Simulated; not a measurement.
## Is HfZnGa in the AlB2 type a stable metal?

Question: is the lattice of HfZnGa in the AlB2 type stable, and if so, what are its coupling constant and resistivity?

Program: an electronic-structure code. Level of theory: DFT PBE, scalar-relativistic, plane waves, PAW. Results are calculated unless marked as measured.

The structure was built from a prototype and need not be the compound's stable phase.

### 1. Set-up

Symmetry: P-6m2, No. 187, hexagonal system. Conventional cell: a = 3.976 Å, b = 3.976 Å, c = 4.175 Å, α = 90.00°, β = 90.00°, γ = 120.00°. Hf has 6 Ga at 3.10 Å and 6 Zn at 3.10 Å nearest. Nearest to Ga lie 3 Zn at 2.30 Å and 6 Hf at 3.10 Å. Nearest to Zn lie 3 Ga at 2.30 Å and 6 Hf at 3.10 Å. Farther neighbours are not listed.

### 2. Relaxing cell and atoms

Lattice constant and positions set the bands and the force constants, so the cell is relaxed first.

Input file input.yaml:

```yaml
crystal:
  lattice:
    - [3.9764, 0.0, 0.0]
    - [-1.9882, 3.44366, 0.0]
    - [0.0, 0.0, 4.17522]
  atoms:
    - { symbol: Hf, position: [0.0, 0.0, 0.0] }
    - { symbol: Ga, position: [0.33333333, 0.66666667, 0.5] }
    - { symbol: Zn, position: [0.66666667, 0.33333333, 0.5] }
kpoints:
  mp_grid: { grid: [9, 9, 8] }
hamiltonian:
  xc: pbe
scf:
  occupations: { method: gaussian, width: 0.1 }
output:
  forces: true
  stress: true
  eigenvalues: true
relax:
  adjacent_minimum: "off"
  f_tol: 0.005
  max_steps: 80
  cell: { stress_tol: 0.05 }
```

Started as:

```
$ dft run input.yaml --threads 4 --pin off --max-ram 10240MiB --backend cpu --events-out ev --progress --plain --runs-dir out
```

Numbers of over 12 decimals in the logs are rounded to 6 here.

What it wrote:

```text
Engine: dft, aarch64-unknown-linux-gnu
Pseudopotentials: kind: paw
Pseudopotential: Hf, paw, valence charge 26, recommended cutoff 420 eV (normal), Hf.paw
Pseudopotential: Ga, paw, valence charge 13, recommended cutoff 420 eV (normal), Ga.paw
Pseudopotential: Zn, paw, valence charge 12, recommended cutoff 420 eV (normal), Zn.paw
Functional definition: PBE
  parameter kappa = 0.804
  parameter beta = 0.066725
  exchange = pbe_x(kappa = kappa, mu = beta*pi^2/3)
  correlation = pbe_c(beta = beta)
Crystal: 3 atoms, lattice volume = 57.173 Å³
Basis set: ecut = 420 eV, 1117 PW (Γ), exchange–correlation on 54×54×60 points (8 copies of the dense FFT grid, shifted against one another)
Bands: 31, of which v1, the nominal top of the filled ones, is band 26 counted from 1 (25 counted from 0)
Symmetry: 12 space group operations
Space group: P-6m2 (ITA 187), of the structure as read, at distance tolerance 3.9e-5 Å
k-points: 60 of 648 (time reversal used)
Non-local potential: Hf, projectors of the file, l = 0: 3, l = 1: 2, l = 2: 2, l = 3: 3
Non-local potential: Ga, projectors of the file, l = 0: 2, l = 1: 2, l = 2: 3, l = 3: 1
Non-local potential: Zn, projectors of the file, l = 0: 2, l = 1: 2, l = 2: 3, l = 3: 1
PAW form: soft (Blöchl's): semilocal exchange-correlation on the pseudo side does not see the compensation charge
PAW one-centre angular grid: Hf, 590 points (default); XC on 64 Gauss nodes
PAW one-centre angular grid: Ga, 590 points (default); XC on 64 Gauss nodes
PAW one-centre angular grid: Zn, 590 points (default); XC on 64 Gauss nodes
Initial density: superposition of atomic densities (neutral atoms: chi_scale 0, normalization atom), corrected by the library's trained network
Initial wavefunctions: pseudopotential atomic-orbital guess
Functional: x = pbe(κ = 0.804, μ = 0.219515), c = pbe(β = 0.066725)
SCF iter   1: F=—  HF=-22823.679916 eV  |F-HF|=—  |Δ(HF+E_count)|=         —  Δρ=3.71e-3  dr2=1.96e-2  ethr=1.77e-3  ⟨swp⟩=5.6  Hψ=6964  notcnv=0
preconditioner: auto → Resta (q_TF=auto, 2.677 Å⁻¹)  ε∞=5.9  [insulator: Δε(μ)=0.129 eV  Ē_g=15.562 eV  σ=0.100 eV  W_gap=0.64  n_scr=20 (ndim 8)  ℏωp=34.4 eV  f_vac=0.000  D(μ)=0.92/eV (n_scr^D=2)  ε∞_Penn≈5.9]
SCF iter   2: F=—  HF=-22823.676097 eV  |F-HF|=—  |Δ(HF+E_count)|=   3.82e-3  Δρ=2.08e-3  dr2=2.78e-3  ethr=3.84e-5  ⟨swp⟩=1.7  Hψ=2516  notcnv=0
SCF iter   3: F=—  HF=-22823.675634 eV  |F-HF|=—  |Δ(HF+E_count)|=   4.64e-4  Δρ=1.09e-3  dr2=7.31e-4  ethr=5.46e-6  ⟨swp⟩=2.0  Hψ=3084  notcnv=0  defer=2
SCF iter   4: F=—  HF=-22823.675361 eV  |F-HF|=—  |Δ(HF+E_count)|=   2.72e-4  Δρ=3.79e-4  dr2=5.96e-5  ethr=1.43e-6  ⟨swp⟩=2.0  Hψ=2378  notcnv=0
SCF iter   5: F=—  HF=-22823.675381 eV  |F-HF|=—  |Δ(HF+E_count)|=   1.96e-5  Δρ=2.19e-4  dr2=2.03e-5  ethr=1.17e-7  ⟨swp⟩=2.0  Hψ=3317  notcnv=0  defer=1
SCF iter   6: F=—  HF=-22823.675362 eV  |F-HF|=—  |Δ(HF+E_count)|=   1.89e-5  Δρ=5.33e-5  dr2=1.47e-6  ethr=3.98e-8  ⟨swp⟩=2.0  Hψ=3268  notcnv=0
SCF iter   7: F=—  HF=-22823.675362 eV  |F-HF|=—  |Δ(HF+E_count)|=   2.20e-7  Δρ=2.13e-5  dr2=1.67e-7  ethr=2.87e-9  ⟨swp⟩=2.0  Hψ=3325  notcnv=0
SCF iter   8: F=-22823.675362 eV  HF=-22823.675362 eV  |F-HF|=1.18e-7  |Δ(HF+E_count)|=   6.85e-9  Δρ=1.31e-5  dr2=6.27e-8  ethr=1.96e-10  ⟨swp⟩=8.8  Hψ=8950  notcnv=0
SCF 1 converged in 8 iterations: F = -22823.675362 eV  dr2 = 6.27e-8
  greatest PAW one-centre occupation: 0.998 electrons in one spin orbital (limit 2), on the Hf atom at site 0 (counted from 0), in its partial waves of l = 3
relax step   1: F+E_penalty+E_count = -22823.67536190 eV  Δ(F+E_penalty+E_count) = +0.000e0 eV  max|allowed force component| = 2.714e-16 eV/Å  Δτ_max = 0.0000 Å  P = -4.289 GPa  Ω = 57.173 Å³  (8 SCF iters, dr2 threshold 1.00e-7 eV, accepted)
Crystal: 3 atoms, lattice volume = 54.921 Å³
Basis set: ecut = 420 eV, 1081 PW (Γ), exchange–correlation on 54×54×60 points (8 copies of the dense FFT grid, shifted against one another)
Initial density: handed on by an earlier stage of this run
Initial wavefunctions: those handed on with the density
iter 1 solved again at ethr=4.26e-5 eV; its pass at ethr=3.10e-3 eV (dr2=2.17e-2 eV) is discarded
SCF iter   1: F=—  HF=-22823.940753 eV  |F-HF|=—  |Δ(HF+E_count)|=         —  Δρ=5.17e-3  dr2=2.27e-2  ethr=4.26e-5  ⟨swp⟩=2.0  Hψ=10978  notcnv=0
preconditioner: auto → Kerker (q_TF=auto, 2.695 Å⁻¹)  [metal: Δε(μ)=0.050 eV  Ē_g=15.605 eV  σ=0.100 eV  W_gap=0.27  n_scr=20 (ndim 8)  ℏωp=35.1 eV  f_vac=0.000  D(μ)=1.14/eV (n_scr^D=8)]
SCF iter   2: F=—  HF=-22823.936273 eV  |F-HF|=—  |Δ(HF+E_count)|=   4.48e-3  Δρ=2.33e-3  dr2=4.75e-3  ethr=4.26e-5  ⟨swp⟩=2.0  Hψ=2363  notcnv=0
SCF iter   3: F=—  HF=-22823.934963 eV  |F-HF|=—  |Δ(HF+E_count)|=   1.31e-3  Δρ=1.59e-3  dr2=2.13e-3  ethr=9.31e-6  ⟨swp⟩=2.0  Hψ=2415  notcnv=0
SCF iter   4: F=—  HF=-22823.934349 eV  |F-HF|=—  |Δ(HF+E_count)|=   6.14e-4  Δρ=4.76e-4  dr2=7.93e-5  ethr=4.17e-6  ⟨swp⟩=2.0  Hψ=2433  notcnv=0
SCF iter   5: F=—  HF=-22823.934379 eV  |F-HF|=—  |Δ(HF+E_count)|=   3.06e-5  Δρ=2.79e-4  dr2=2.92e-5  ethr=1.56e-7  ⟨swp⟩=2.0  Hψ=3562  notcnv=0
SCF iter   6: F=—  HF=-22823.934377 eV  |F-HF|=—  |Δ(HF+E_count)|=   2.81e-6  Δρ=6.98e-5  dr2=2.83e-6  ethr=5.72e-8  ⟨swp⟩=2.0  Hψ=3105  notcnv=0
SCF iter   7: F=—  HF=-22823.934376 eV  |F-HF|=—  |Δ(HF+E_count)|=   3.59e-7  Δρ=3.12e-5  dr2=4.03e-7  ethr=5.54e-9  ⟨swp⟩=2.0  Hψ=3137  notcnv=0
SCF iter   8: F=-22823.934376 eV  HF=-22823.934376 eV  |F-HF|=1.12e-7  |Δ(HF+E_count)|=   2.15e-7  Δρ=2.13e-5  dr2=2.21e-7  ethr=5.88e-10  ⟨swp⟩=7.5  Hψ=9625  notcnv=0
SCF 2 converged in 8 iterations: F = -22823.934376 eV  dr2 = 2.21e-7
relax step   2: F+E_penalty+E_count = -22823.93437584 eV  Δ(F+E_penalty+E_count) = -2.590e-1 eV  max|allowed force component| = 1.696e-16 eV/Å  Δτ_max = 0.0000 Å  P = -2.092 GPa  Ω = 54.921 Å³  energy of the carried Pulay correction = +9.477e-4 eV  (8 SCF iters, dr2 threshold 3.00e-7 eV, accepted)
Crystal: 3 atoms, lattice volume = 53.158 Å³
Basis set: ecut = 420 eV, 1021 PW (Γ), exchange–correlation on 54×54×60 points (8 copies of the dense FFT grid, shifted against one another)
iter 1 solved again at ethr=5.82e-5 eV; its pass at ethr=3.10e-3 eV (dr2=2.97e-2 eV) is discarded
SCF iter   1: F=—  HF=-22824.129175 eV  |F-HF|=—  |Δ(HF+E_count)|=         —  Δρ=5.50e-3  dr2=2.96e-2  ethr=5.82e-5  ⟨swp⟩=2.0  Hψ=12513  notcnv=0
preconditioner: auto → Kerker (q_TF=auto, 2.710 Å⁻¹)  [metal: Δε(μ)=0.092 eV  Ē_g=15.709 eV  σ=0.100 eV  W_gap=0.44  n_scr=20 (ndim 8)  ℏωp=35.7 eV  f_vac=0.000  D(μ)=1.47/eV (n_scr^D=8)]
[...]
SCF iter   7: F=—  HF=-22824.120682 eV  |F-HF|=—  |Δ(HF+E_count)|=   1.36e-6  Δρ=3.70e-5  dr2=7.34e-7  ethr=1.06e-8  ⟨swp⟩=2.4  Hψ=3347  notcnv=0
SCF iter   8: F=—  HF=-22824.120682 eV  |F-HF|=—  |Δ(HF+E_count)|=   2.75e-7  Δρ=2.27e-5  dr2=2.58e-7  ethr=5.88e-10  ⟨swp⟩=9.7  Hψ=11279  notcnv=0
SCF iter   9: F=-22824.120682 eV  HF=-22824.120682 eV  |F-HF|=6.41e-8  |Δ(HF+E_count)|=   2.07e-7  Δρ=6.91e-6  dr2=4.39e-8  ethr=5.07e-10  ⟨swp⟩=6.0  Hψ=8834  notcnv=0
SCF 3 converged in 9 iterations: F = -22824.120682 eV  dr2 = 4.39e-8
relax step   3: F+E_penalty+E_count = -22824.12068221 eV  Δ(F+E_penalty+E_count) = -1.863e-1 eV  max|allowed force component| = 8.018e-17 eV/Å  Δτ_max = 0.0000 Å  P = -0.308 GPa  Ω = 53.158 Å³  energy of the carried Pulay correction = +1.718e-3 eV  (9 SCF iters, dr2 threshold 3.00e-7 eV, accepted)
[... from here on, the SCF cycles and remarks between the steps are left out ...]
relax step   4: F+E_penalty+E_count = -22824.29142933 eV  Δ(F+E_penalty+E_count) = -1.707e-1 eV  max|allowed force component| = 1.357e-16 eV/Å  Δτ_max = 0.0000 Å  P = -0.159 GPa  Ω = 52.206 Å³  energy of the carried Pulay correction = +2.147e-3 eV  (9 SCF iters, dr2 threshold 3.00e-7 eV, accepted)
relax step   5: F+E_penalty+E_count = -22824.44712897 eV  Δ(F+E_penalty+E_count) = -1.557e-1 eV  max|allowed force component| = 1.573e-16 eV/Å  Δτ_max = 0.0000 Å  P = +0.907 GPa  Ω = 51.020 Å³  energy of the carried Pulay correction = +2.690e-3 eV  (10 SCF iters, dr2 threshold 3.00e-7 eV, accepted)
relax step   6: F+E_penalty+E_count = -22824.52098050 eV  Δ(F+E_penalty+E_count) = -7.385e-2 eV  max|allowed force component| = 6.785e-17 eV/Å  Δτ_max = 0.0000 Å  P = +1.093 GPa  Ω = 50.536 Å³  energy of the carried Pulay correction = +2.920e-3 eV  (9 SCF iters, dr2 threshold 3.00e-7 eV, accepted)
relax step   7: F+E_penalty+E_count = -22824.52278270 eV  Δ(F+E_penalty+E_count) = -1.802e-3 eV  max|allowed force component| = 5.860e-17 eV/Å  Δτ_max = 0.0000 Å  P = -1.150 GPa  Ω = 51.557 Å³  energy of the carried Pulay correction = +2.451e-3 eV  (8 SCF iters, dr2 threshold 3.00e-7 eV, accepted)
relax step   8: F+E_penalty+E_count = -22824.52504629 eV  Δ(F+E_penalty+E_count) = -2.264e-3 eV  max|allowed force component| = 1.542e-16 eV/Å  Δτ_max = 0.0000 Å  P = +0.024 GPa  Ω = 51.025 Å³  energy of the carried Pulay correction = +2.694e-3 eV  (7 SCF iters, dr2 threshold 3.00e-7 eV, accepted)
relax step   9: F+E_penalty+E_count = -22824.52505452 eV  Δ(F+E_penalty+E_count) = -8.232e-6 eV  max|allowed force component| = 1.419e-16 eV/Å  Δτ_max = 0.0000 Å  P = +0.000 GPa  Ω = 51.034 Å³  energy of the carried Pulay correction = +2.690e-3 eV  (5 SCF iters, dr2 threshold 1.06e-8 eV, accepted)
relax step  10: F+E_penalty+E_count = -22824.52619793 eV  Δ(F+E_penalty+E_count) = -1.143e-3 eV  max|allowed force component| = 1.203e-16 eV/Å  Δτ_max = 0.0000 Å  P = +0.045 GPa  Ω = 51.034 Å³  stress off target by 1.01e-1 GPa  SCF on the basis re-selected at this cell (its energy is not comparable with the rows above)  (9 SCF iters)
relax step  11: F+E_penalty+E_count = -22824.52621445 eV  Δ(F+E_penalty+E_count) = -1.652e-5 eV  max|allowed force component| = 1.850e-17 eV/Å  Δτ_max = 0.0000 Å  P = +0.003 GPa  Ω = 51.049 Å³  energy of the carried Pulay correction = -8.137e-6 eV  (6 SCF iters, dr2 threshold 2.56e-8 eV, accepted)
iter 1 solved again at ethr=6.67e-8 eV; its pass at ethr=3.10e-3 eV (dr2=3.40e-5 eV) is discarded
SCF iter   1: F=—  HF=-22824.526230 eV  |F-HF|=—  |Δ(HF+E_count)|=         —  Δρ=1.97e-6  dr2=1.45e-9  ethr=6.67e-8  ⟨swp⟩=3.1  Hψ=11756  notcnv=0
eigensolver tolerance schedule: the retry pair's looser diagonalisation over-reported the residual by 23422.75 of it (diagonalisation noise at 1.02 of the residual, at the tolerance the schedule requests for it); recorded, not acted on — ethr = c·dr2/N_el stays at c = 1.0e-1
preconditioner: auto → Kerker (q_TF=auto, 2.728 Å⁻¹)  [metal: Δε(μ)=0.058 eV  Ē_g=15.788 eV  σ=0.100 eV  W_gap=0.30  n_scr=20 (ndim 8)  ℏωp=36.4 eV  f_vac=0.000  D(μ)=1.28/eV (n_scr^D=8)]
SCF iter   2: F=—  HF=-22824.526217 eV  |F-HF|=—  |Δ(HF+E_count)|=   1.30e-5  Δρ=1.58e-6  dr2=7.71e-10  ethr=2.85e-12  ⟨swp⟩=3.2  Hψ=4892  notcnv=0
SCF iter   3: F=—  HF=-22824.526217 eV  |F-HF|=—  |Δ(HF+E_count)|=  4.66e-10  Δρ=7.10e-7  dr2=1.89e-10  ethr=1.51e-12  ⟨swp⟩=2.0  Hψ=3379  notcnv=0
SCF iter   4: F=—  HF=-22824.526217 eV  |F-HF|=—  |Δ(HF+E_count)|=  5.46e-11  Δρ=4.05e-7  dr2=6.55e-11  ethr=1.00e-12  ⟨swp⟩=2.0  Hψ=2752  notcnv=0
SCF iter   5: F=-22824.526217 eV  HF=-22824.526217 eV  |F-HF|=1.09e-11  |Δ(HF+E_count)|=  3.27e-11  Δρ=1.34e-7  dr2=8.00e-12  ethr=1.00e-12  ⟨swp⟩=6.0  Hψ=9053  notcnv=0
SCF 12 converged in 5 iterations: F = -22824.526217 eV  dr2 = 8.00e-12
relax step  12: F+E_penalty+E_count = -22824.52621682 eV  Δ(F+E_penalty+E_count) = -2.374e-6 eV  max|allowed force component| = 1.234e-17 eV/Å  Δτ_max = 0.0000 Å  P = +0.003 GPa  Ω = 51.049 Å³  stress off target by 5.41e-3 GPa  SCF on the basis re-selected at this cell (its energy is not comparable with the rows above)  (5 SCF iters)
basis re-selected at this cell: Δ(F+E_penalty+E_count) = -2.374e-6 eV, ΔP = +0.000 GPa vs the last step (what re-selecting the basis moved, of the pressure what is left beyond the Pulay correction that the steps carried, after the strain that the cell walked since its last selection, with what the two solves' SCF thresholds leave and, on support functions, any second-order correction that the steps lacked; it is no m [...]
SCF converged after 5 iterations
Free energy (F): -22824.526217 eV
Harris-Foulkes:  -22824.526217 eV  (|F-HF|=1.09e-11)
Internal energy: -22824.519795 eV  (E = F + TS)
E sigma→0 (E₀):  -22824.523006 eV
Entropy (-TS):   -0.006422 eV (-2.141 meV/atom)
Fermi energy:    15.767672 eV
--- Per-component energies (eV) ---
  E_band       = 69.217116
  E_kinetic    = 670.508548
  E_local      = -8415.607898  (includes V_loc(G=0)·N_el)
  E_nonlocal   = -213.887655
  E_hartree    = 3888.402362
  E_xc         = -508.258171
  E_vxc        = -378.869934  (∫ρ·V_xc dr)
  E_paw        = -10735.711048  (= ΣΔE_a)
  E_vpaw       = 630.269886  (= ΣTr[D̂ρ^β])
  E_aug_tail   = -0.000478  (compensation charges beyond the density's cutoff)
  E_ewald      = -7509.965455
  E_smearing   = -0.006422  (= −TS)
  E_closure    = -0.000000  (closes the sum)
  Σ components = -22824.526217   (vs F -22824.526217, Δ=0.00e0)
--- Forces (eV/Å), atoms counted from 1 ---
  atom   1  Hf     0.00000000     0.00000000     0.00000000
  atom   2  Ga     0.00000000     0.00000000     0.00000000
  atom   3  Zn    -0.00000000     0.00000000     0.00000000
  max |Σ_I F_I| component: 1.85e-17 eV/Å
--- Stress (GPa, compression-positive) ---
        0.005413       0.000000       0.000000
        0.000000       0.005413       0.000000
        0.000000       0.000000      -0.001616
  P = ⅓ Tr σ = 0.0031 GPa (0.031 kbar)
--- Band table (eV; the first three rows and the last of 60) ---
  k-point 0: bands = [... 22 lower, 13.5992, 13.5992, 14.6832, 16.6676, 19.0496, 19.0496, 19.1218, 19.1218, ... 1 higher]
  k-point 1: bands = [... 22 lower, 13.8511, 13.8511, 14.8617, 16.7980, 17.5103, 17.5103, 18.5468, 20.8676, ... 1 higher]
  k-point 2: bands = [... 22 lower, 14.0396, 14.5763, 14.5763, 16.2843, 16.2843, 17.2768, 18.2583, 20.8519, ... 1 higher]
  k-point 59: bands = [... 22 lower, 11.0371, 13.4113, 14.0734, 14.2359, 16.9658, 19.1139, 19.4322, 19.6303, ... 1 higher]
--- Relaxed structure (10 steps of the walk, 10 accepted, 2 SCFs on fresh bases) ---
  F+E_penalty+E_count = -22824.52621682 eV   max|allowed force component| = 1.234e-17 eV/Å   (the final SCF, on the basis selected at the relaxed cell)
  cell:  # Å, volume = 51.0493 Å³
    - [4.296293, 0, 0.0]
    - [-2.148147, 3.720699, 0.0]
    - [0.0, 0.0, 3.193532]
  atoms:
    - { symbol: Hf, position: [0, 0, 0.0] }
    - { symbol: Ga, position: [0.333333, 0.666667, 0.500000] }
    - { symbol: Zn, position: [0.666667, 0.333333, 0.500000] }
```

Elapsed: 47 s, on 4 threads of Arm Neoverse V1, shared host; peak memory 0.51 GiB; 3 min of CPU time.

Relaxation path:

```csv
step,energy less that of the first step (eV),largest force component (eV/Å),pressure (GPa),volume (Å³)
1,0.0000,0.0000,-4.29,57.17
2,-0.2590,0.0000,-2.09,54.92
3,-0.4453,0.0000,-0.31,53.16
4,-0.6161,0.0000,-0.16,52.21
5,-0.7718,0.0000,0.91,51.02
6,-0.8456,0.0000,1.09,50.54
7,-0.8474,0.0000,-1.15,51.56
8,-0.8497,0.0000,0.02,51.03
9,-0.8497,0.0000,0.00,51.03
10*,-0.8508,0.0000,0.04,51.03
11,-0.8509,0.0000,0.00,51.05
12*,-0.8509,0.0000,0.00,51.05
```

Relaxation steps marked * repeat the geometry before them on a plane-wave basis chosen anew for their cell, so energy and pressure can jump there.

The run keeps the 12 symmetry operations that it works with, so distortions that break them were not tested.

```csv
cell as run,before,after,change
a (Å),3.976,4.296,+8.0 %
b (Å),3.976,4.296,+8.0 %
c (Å),4.175,3.194,-23.5 %
volume (Å³/atom),19.06,17.02,-10.7 %
```

Final coordinates:

```cif
data_structure
_symmetry_space_group_name_H-M 'P 1'
_symmetry_Int_Tables_number 1
_cell_length_a 4.2963
_cell_length_b 4.2963
_cell_length_c 3.1935
_cell_angle_alpha 90.000
_cell_angle_beta 90.000
_cell_angle_gamma 120.000
_cell_volume 51.05
loop_
_atom_site_label
_atom_site_type_symbol
_atom_site_fract_x
_atom_site_fract_y
_atom_site_fract_z
_atom_site_occupancy
Hf1 Hf 0.00000 0.00000 0.00000 1
Ga2 Ga 0.33333 0.66667 0.50000 1
Zn3 Zn 0.66667 0.33333 0.50000 1
```

This step gave:

- pressure: 0.003070 GPa
- volume per atom: 17.02 Å³
- metallic on mesh: yes
- gap on the k-mesh: 0 eV

The largest force is now zero by symmetry and the largest stress component 0.0054 GPa.

### 3. Relaxing cell and atoms

The cell moved far, so the relaxation is started again from the new cell to confirm it.

input.yaml, the sections that differ from step 2:

```yaml
crystal:
  lattice:
    - [4.2962930593, 0.0, 0.0]
    - [-2.1481465297, 3.7206989315, 0.0]
    - [0.0, 0.0, 3.1935323568]
  atoms:
    - { symbol: Hf, position: [0.0, 0.0, 0.0] }
    - { symbol: Ga, position: [0.3333333333, 0.6666666667, 0.5] }
    - { symbol: Zn, position: [0.6666666667, 0.3333333333, 0.5] }
kpoints:
  mp_grid: { grid: [9, 9, 10] }
# hamiltonian, scf, output, relax: as in step 2
```

What it wrote:

```text
[the first part of the log is left out]
  E_vxc        = -378.856723  (∫ρ·V_xc dr)
  E_paw        = -10735.877024  (= ΣΔE_a)
  E_vpaw       = 629.941882  (= ΣTr[D̂ρ^β])
  E_aug_tail   = -0.000475  (compensation charges beyond the density's cutoff)
  E_ewald      = -7508.992032
  E_smearing   = -0.007580  (= −TS)
  E_closure    = 0.000000  (closes the sum)
  Σ components = -22824.507465   (vs F -22824.507465, Δ=0.00e0)
[...]
--- Stress (GPa, compression-positive) ---
       -0.006141      -0.000000       0.000000
       -0.000000      -0.006141       0.000000
        0.000000       0.000000      -0.013207
  P = ⅓ Tr σ = -0.0085 GPa (-0.085 kbar)
--- Band table (eV; the first three rows and the last of 72) ---
[...]
--- Relaxed structure (4 steps of the walk, 4 accepted, 1 SCFs on fresh bases) ---
[...]
cell:  # Å, volume = 51.0660 Å³
    - [4.311931, 2.8972369417506136e-11, 0.0]
    - [-2.155965, 3.734241, 0.0]
    - [0.0, 0.0, 3.171450]
  atoms:
    - { symbol: Hf, position: [0, 0, 0.0] }
    - { symbol: Ga, position: [0.333333, 0.666667, 0.5] }
    - { symbol: Zn, position: [0.666667, 0.333333, 0.5] }
```

The job ended after 17 s (4 threads; peak memory 0.51 GiB).

Step by step:

```csv
step,energy less that of the first step (eV),largest force component (eV/Å),pressure (GPa),volume (Å³)
1,0.0000,0.0000,0.08,51.05
2,-0.0007,0.0000,0.44,50.87
3,-0.0006,0.0000,-0.36,51.22
4,-0.0009,0.0000,-0.01,51.07
5,-0.0009,0.0000,-0.01,51.07
```

The log counts 1 steps on a newly chosen plane-wave basis, not all of them marked here; energy and pressure can jump at such steps.

```csv
"conventional cell, symmetrised",before,after,change
a (Å),4.296,4.312,+0.4 %
b (Å),4.296,4.312,+0.4 %
c (Å),3.194,3.171,-0.7 %
volume (Å³/atom),17.02,17.02,+0.0 %
```

Final coordinates:

```
Hf Ga Zn
1.0
     4.31193    0.00000    0.00000
    -2.15597    3.73424    0.00000
     0.00000    0.00000    3.17145
Hf Ga Zn
1 1 1
Cartesian
  0.0000 0.0000 0.0000
  0.0000 2.4895 1.5857
  2.1560 1.2447 1.5857
```

Numbers from this step:

```
pressure : -0.008496 GPa
```

The largest force is now zero by symmetry and the largest stress component 0.013 GPa.

(Part 1 of 3 ends here.)

[Logs are printed without paths, hosts, clocks, repeated set-up lines and the standing remarks that a program may print on its own settings, such as how far it seeks lower states.]

[Hosts, paths, dates, database ids (printed as entryN), source tags and the programs' standing remarks are cut or masked in the printed files.]
